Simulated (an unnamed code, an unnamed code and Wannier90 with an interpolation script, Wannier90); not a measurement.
# G0W0 band structure of KMgH3 (Pm-3m), part 2 of 3

G0W0 gives levels on a mesh alone; what do the bands of KMgH3 (Pm-3m) look like between the points?

unnamed code; LDA, Wannier functions and G0W0, plane waves, PAW. Known limits of the many-body steps: not at the basis limit; coarse k mesh.

So far. Step 2 (LDA bands): The gap is indirect, with the least direct gap 2.16 eV higher.

### Step 4. Wannier functions by Wannier90 (H:1s K:4s Mg:3s) on 8×8×8

Localised functions give a small Hamiltonian that interpolates between mesh points at no cost.

This step: maximally localised Wannier functions from the overlaps of LDA states (plane waves, PAW).

w.win

```
num_iter = 1200
conv_tol = 1.0e-8
conv_window = 5
dis_num_iter = 4000
dis_conv_tol = 1.0e-8
dis_mix_ratio = 0.7
write_hr = true
use_ws_distance = false
num_print_cycles = 50
! dft wannier90 interface
! projections by site (counted from 0) and shell: 2 1S, 3 1S, 4 1S, 0 4S, 1 3S
! states of the run's bands (counted from 1): 1-40
num_bands = 40
num_wann  = 5
dis_win_min = -2.8
dis_win_max = 28.93
dis_froz_min = -2.8
dis_froz_max = 6.93
guiding_centres = true

begin unit_cell_cart
Ang
                    4.025                      0.0                      0.0
                      0.0                    4.025                      0.0
                      0.0                      0.0                    4.025
end unit_cell_cart

begin atoms_frac
K                        0.0                      0.0                      0.0
Mg                       0.5                      0.5                      0.5
H                        0.0                      0.5                      0.5
H                        0.5                      0.0                      0.5
H                        0.5                      0.5                      0.0
end atoms_frac

mp_grid = 8 8 8

[... the mesh's points ...]
```

Run with:

```console
$ OMP_NUM_THREADS=1 mpirun -n 4 wannier90.x w > wannier90.x.log
```

The program printed:

```text
TEM
                                    ------

                              Lattice Vectors (Ang)
                    a_1     4.025000   0.000000   0.000000
                    a_2     0.000000   4.025000   0.000000
                    a_3     0.000000   0.000000   4.025000

                   Unit Cell Volume:      65.20752  (Ang^3)

                        Reciprocal-Space Vectors (Ang^-1)
                    b_1     1.561040   0.000000   0.000000
                    b_2     0.000000   1.561040   0.000000
                    b_3     0.000000   0.000000   1.561040

 *----------------------------------------------------------------------------*
 |   Site       Fractional Coordinate          Cartesian Coordinate (Ang)     |
 +----------------------------------------------------------------------------+
 | k    1   0.00000   0.00000   0.00000   |    0.00000   0.00000   0.00000    |
 | mg   1   0.50000   0.50000   0.50000   |    2.01250   2.01250   2.01250    |
 | h    1   0.00000   0.50000   0.50000   |    0.00000   2.01250   2.01250    |
 | h    2   0.50000   0.00000   0.50000   |    2.01250   0.00000   2.01250    |
 | h    3   0.50000   0.50000   0.00000   |    2.01250   2.01250   0.00000    |
 *----------------------------------------------------------------------------*
                                ------------
                                K-POINT GRID
                                ------------

             Grid size =  8 x  8 x  8      Total points =  512

 *---------------------------------- MAIN ------------------------------------*
 |  Number of Wannier Functions               :                 5             |
 |  Number of Objective Wannier Functions     :                 5             |
 |  Number of input Bloch states              :                40             |
 |  Output verbosity (1=low, 5=high)          :                 1             |
 |  Timing Level (1=low, 5=high)              :                 1             |
 |  Optimisation (0=memory, 3=speed)          :                 3             |
 |  Length Unit                               :               Ang             |
 |  Post-processing setup (write *.nnkp)      :                 F             |
 |  Using Gamma-only branch of algorithms     :                 F             |
 *----------------------------------------------------------------------------*
 *------------------------------- WANNIERISE ---------------------------------*
 |  Total number of iterations                :              1200             |
 |  Number of CG steps before reset           :                 5             |
 |  Trial step length for line search         :             2.000             |
 |  Convergence tolerence                     :         0.100E-07             |
 |  Convergence window                        :                 5             |
 |  Iterations between writing output         :                50             |
 |  Iterations between backing up to disk     :               100             |
 |  Write r^2_nm to file                      :                 F             |
 |  Write xyz WF centres to file              :                 F             |
 |  Write on-site energies <0n|H|0n> to file  :                 F             |
 |  Use guiding centre to control phases      :                 T             |
 |  Use phases for initial projections        :                 F             |
 |  Iterations before starting guiding centres:                 0             |
 |  Iterations between using guiding centres  :                 1             |
 *----------------------------------------------------------------------------*
 *------------------------------- DISENTANGLE --------------------------------*
 |  Using band disentanglement                :                 T             |
 |  Total number of iterations                :              4000             |
 |  Mixing ratio                              :             0.700             |
 |  Convergence tolerence                     :         1.000E-08             |
 |  Convergence window                        :                 3             |
 *----------------------------------------------------------------------------*
 *-------------------------------- PLOTTING ----------------------------------*
 |  Plotting Hamiltonian in WF basis          :                 T             |
 *----------------------------------------------------------------------------*

 *---------------------------------- K-MESH ----------------------------------*
 +----------------------------------------------------------------------------+
 |                    Distance to Nearest-Neighbour Shells                    |
 |                    ------------------------------------                    |
 |          Shell             Distance (Ang^-1)          Multiplicity         |
 |          -----             -----------------          ------------         |
 |             1                   0.195130                      6            |
 |             2                   0.275955                     12            |
 |             3                   0.337975                      8            |
 |             4                   0.390260                      6            |
 |             5                   0.436324                     24            |
[...]
Reading overlaps from w.mmn    : dft wannier90 interface

 Reading projections from w.amn : dft wannier90 interface

 *------------------------------- DISENTANGLE --------------------------------*
 +----------------------------------------------------------------------------+
 |                              Energy  Windows                               |
 |                              ---------------                               |
 |                   Outer:   -2.80000  to   28.93000  (eV)                   |
 |                   Inner:   -2.80000  to    6.93000  (eV)                   |
 +----------------------------------------------------------------------------+
   Number of target bands to extract:    5

                   Unitarised projection of Wannier functions
                   ------------------------------------------
   A_mn = <psi_m|g_n> --> S = A.A^+ --> U = S^-1/2.A
   In dis_project... done
   Using an inner window (linner = T)
   In dis_proj_froz... done

                   Extraction of optimally-connected subspace
                   ------------------------------------------
 +-----------------------------------------------------------+<-- DIS
 |  Iter     Omega_I(i-1)      Omega_I(i)      Delta (frac.) |<-- DIS
 +-----------------------------------------------------------+<-- DIS
       1      18.28847220      16.77333970       9.033E-02    <-- DIS
       2      16.58431332      16.09373901       3.048E-02    <-- DIS
       3      16.11399848      15.72025475       2.505E-02    <-- DIS
      50      14.53379827      14.53341978       2.604E-05    <-- DIS
     100      14.53015617      14.53015296       2.208E-07    <-- DIS

             <<<      Delta < 1.000E-08  over  3 iterations     >>>
             <<< Disentanglement convergence criteria satisfied >>>

        Final Omega_I    14.53012675 (Ang^2)

 +----------------------------------------------------------------------------+

 Writing checkpoint file w.chk... done

 *------------------------------- WANNIERISE ---------------------------------*
 +--------------------------------------------------------------------+<-- CONV
 | Iter  Delta Spread     RMS Gradient      Spread (Ang^2)      Time  |<-- CONV
 +--------------------------------------------------------------------+<-- CONV

 ------------------------------------------------------------------------------
 Initial State
  WF centre and spread    1  (  0.000000,  2.012500,  2.012500 )     2.04317080
  WF centre and spread    2  (  2.012500, -0.000000,  2.012500 )     2.04317080
  WF centre and spread    3  (  2.012500,  2.012500, -0.000000 )     2.04317080
  WF centre and spread    4  ( -0.000000, -0.000000,  0.000000 )     5.66837876
  WF centre and spread    5  (  2.012500,  2.012500,  2.012500 )     3.68963395
  Sum of centres and spreads (  6.037500,  6.037500,  6.037500 )    15.48752510

      0     0.155E+02     0.0000000000       15.4875251025       3.20  <-- CONV
        O_D=      0.0000000 O_OD=      0.9573984 O_TOT=     15.4875251 <-- SPRD
 ------------------------------------------------------------------------------
 Cycle:      1
  WF centre and spread    1  (  0.000000,  2.012500,  2.012500 )     1.97780843
  WF centre and spread    2  (  2.012500, -0.000000,  2.012500 )     1.97780843
  WF centre and spread    3  (  2.012500,  2.012500, -0.000000 )     1.97780843
  WF centre and spread    4  ( -0.000000, -0.000000,  0.000000 )     5.68590222
  WF centre and spread    5  (  2.012500,  2.012500,  2.012500 )     3.66182390
  Sum of centres and spreads (  6.037500,  6.037500,  6.037500 )    15.28115140

      1    -0.206E+00     0.3075650409       15.2811513975       3.22  <-- CONV
        O_D=      0.0000000 O_OD=      0.7510247 O_TOT=     15.2811514 <-- SPRD
 Delta: O_D=  0.1265764E-20 O_OD= -0.2063737E+00 O_TOT= -0.2063737E+00 <-- DLTA
 ------------------------------------------------------------------------------
 Cycle:     50
[...]
Sum of centres and spreads (  6.037500,  6.037500,  6.037500 )    14.77368110

     50    -0.441E-07     0.0001693916       14.7736810970       3.61  <-- CONV
        O_D=      0.0000000 O_OD=      0.2435543 O_TOT=     14.7736811 <-- SPRD
 Delta: O_D=  0.1924972E-14 O_OD= -0.4414558E-07 O_TOT= -0.4414558E-07 <-- DLTA
 ------------------------------------------------------------------------------

             <<<     Delta < 1.000E-08  over  5 iterations     >>>
             <<< Wannierisation convergence criteria satisfied >>>

 Final State
  WF centre and spread    1  (  0.000000,  2.012500,  2.012500 )     1.60569403
  WF centre and spread    2  (  2.012500, -0.000000,  2.012500 )     1.60569403
  WF centre and spread    3  (  2.012500,  2.012500, -0.000000 )     1.60569403
  WF centre and spread    4  ( -0.000000,  0.000000,  0.000000 )     5.95407784
  WF centre and spread    5  (  2.012500,  2.012500,  2.012500 )     4.00252108
  Sum of centres and spreads (  6.037500,  6.037500,  6.037500 )    14.77368100

         Spreads (Ang^2)       Omega I      =    14.530126747
        ================       Omega D      =     0.000000000
                               Omega OD     =     0.243554256
    Final Spread (Ang^2)       Omega Total  =    14.773681003
 ------------------------------------------------------------------------------

 Writing checkpoint file w.chk... done

 *---------------------------------------------------------------------------*
 |                               PLOTTING                                    |
 *---------------------------------------------------------------------------*

 All done: wannier90 exiting
```

Hardware: 4 MPI ranks of Arm Neoverse V1, shared host.

Numbers from this step:

- gauge-invariant spread: 14.53 Å²
- diagonal spread: 0 Å²
- off-diagonal spread: 0.2436 Å²
- total spread: 14.77 Å²
- disentanglement steps: 126
- r.m.s. interpolation error: 0.02927 eV
- r.m.s. error near the gap: 0.04209 eV

Near the gap the model misses directly solved bands by 42.1 meV r.m.s. and by 199 meV at most in the window tested. This tests the starting bands, not the corrections carried with them.

Wannier functions, by row:

```
function  x (Å)  y (Å)  z (Å)  spread (Å²)  nearest atom  distance (Å)
       1      0  2.013  2.013        1.606            H3             0
       2  2.013      0  2.013        1.606            H4             0
       3  2.013  2.013      0        1.606            H5             0
       4      0      0      0        5.954            K1             0
       5  2.013  2.013  2.013        4.003           Mg2             0
```

Frozen up to 3.96 eV; above it the model need not follow the bands. Electronic bands along the path, in eV, zero at the valence-band top:

```
    point  band 9  band 10  band 11  band 12  band 13
        Γ   -5.63    -0.49    -0.49     9.44    14.07
  halfway   -5.04    -1.43    -0.27     7.44    11.82
        X   -3.93    -2.87     0.00     7.45     9.40
  halfway   -3.62    -2.47    -0.92     5.52     7.10
        M   -3.02    -1.99    -1.99     3.26     6.20
  halfway   -4.54    -1.39    -0.97     5.34     9.67
        Γ   -5.63    -0.49    -0.49     9.44    14.07
  halfway   -4.10    -1.36    -1.36     3.43     8.42
        R   -2.16    -2.16    -2.16     2.06    10.32
  halfway   -3.29    -2.28    -1.33     3.94     6.02
        X   -3.93    -2.87     0.00     7.45     9.40
jump to R   -2.16    -2.16    -2.16     2.06    10.32
  halfway   -2.65    -2.07    -2.07     3.51     5.96
        M   -3.02    -1.99    -1.99     3.26     6.20
```

The same for Kohn-Sham, solved directly:

```
point  band 9  band 10  band 11  band 12  band 13
    Γ   -5.63    -0.49    -0.49     5.49     5.49
    X   -3.93    -2.87     0.00     5.06     5.06
    M   -3.02    -1.99    -1.99     3.26     6.01
    Γ   -5.63    -0.49    -0.49     5.49     5.49
    R   -2.16    -2.16    -2.16     2.06     5.36
    X   -3.93    -2.87     0.00     5.06     5.06
    R   -2.16    -2.16    -2.16     2.06     5.36
    M   -3.02    -1.99    -1.99     3.26     6.01
```

The first set of electronic bands as a text plot (rows in eV, shown from -5.6 to 4.7 only):

```
    4.5 |           +     +
    4.0 |            +                              +
    3.6 |             +  +             ++++                  ++
    3.2 |              ++                  +       +        +  ++
    2.8 |                                   +    ++        +
    2.3 |                                    +  +         +
    1.9 |                                     ++
    1.5 |
    1.0 |
    0.6 |
    0.2 |      **                                        *
   -0.3 | *****  **                                    **
   -0.7 |***       *          *********               *
   -1.1 |           *      *****       *             *
   -1.5 |   *        **  *****          ***        **
   -2.0 |    **       *****                *********      *******
   -2.4 |          ***                       *  **  ***   ***
   -2.8 |      ****    *                    *     **   ***   ****
   -3.3 |            ** **                 *        *
   -3.7 |         ***     *              **          ****
   -4.1 |      ***         **           *                *
   -4.6 |     *              *         *
   -5.0 |   **                *      **
   -5.4 |***                   ******
         Γ      X      M          Γ            R        X|R     M
```

(Part 2 of 3 ends here.)

[Paths, hosts, dates, memory and timing lines, banners, echoed tables and standing remarks are left out of the program output.]

[Logs are printed without paths, hosts, clocks, repeated set-up lines and the standing remarks that a program may print on its own settings, such as how far it seeks lower states.]

[Runs of the session that timed out or met a known fault of the program may be left out.]

[Hosts, paths, dates, database ids (printed as entryN), source tags and the programs' standing remarks are cut or masked in the printed files.]
